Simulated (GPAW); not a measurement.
## Core-hole calculation of the Ge K edge in diamond-type (Si)₁₋ₓ(Ge)ₓ at x = 1

The structure is cubic, space group Fd-3m (No. 227). The conventional cell has a = 5.658 Å, b = 5.658 Å, c = 5.658 Å, α = 90.00°, β = 90.00°, γ = 90.00°. Nearest to Ge lie 4 Ge at 2.45 Å. 16-atom diamond-type cell, 16 of 16 Si sites taken by Ge at random, lattice constants typed for the ends and interpolated (Vegard).

```yaml
method: X-ray absorption from dipole matrix elements to empty bands, plane-wave PAW LDA (and 1 further level or step)
program: GPAW 26.7.0
settings_of_one_run: absorber element Ge, edge K, core hole XCH, cutoff 400 eV, 3×3×3 k-mesh, smearing width 0.1 eV, charge keyword -1 e, hole distance 8.002 Å, k mesh spectrum 4×4×4, empty bands 185, core width tabulated 1.96 eV
cost: 3 runs, 58 s in all on 4 MPI ranks of AMD EPYC 9R45, shared host (the runs of this entry)
notes: The unit cell’s mesh shows no gap over 0.35 eV. That is right for a metallic compound; for a small-gap or correlated insulator it would be the fault of the functional or of the assumed magnetic order, and the hole would be screened too well.
absorber_and_edge: Ge K, atom 1 of the ground-state input (counted from 1)
surroundings: 4 Ge at 2.45 Å (tetrahedral)
highest_intensity_below_24_ev: 3.2 eV above the zero, height 1.65
```

The Ge K edge of atom 1, with 4 Ge at 2.45 Å (tetrahedral), has its highest intensity of the first 24 eV at 3.2 eV above the zero, 1.6 times the mean level of the first 20 eV (Gaussian full width 1.96 eV up to 4 eV, rising linearly to 3.5 eV at 25 eV). The script folds with a Gaussian, whereas the core hole's own line is a Lorentzian, so the onset is too steep and the first peak too high.

[Logs are printed without paths, hosts, clocks, repeated set-up lines and the standing remarks that a program may print on its own settings, such as how far it seeks lower states.]

[Hosts, paths, dates, database ids (printed as entryN), source tags and the programs' standing remarks are cut or masked in the printed files.]

[Lists of maxima count a maximum above −3 eV only where it reaches 4 % of the highest in the window and stands out from its surroundings by 2 % of it (1.5 % where it reaches 55 %); shoulders and weaker maxima are passed over, and of the rest the first, up to two pre-edge ones and the few strongest are named.]
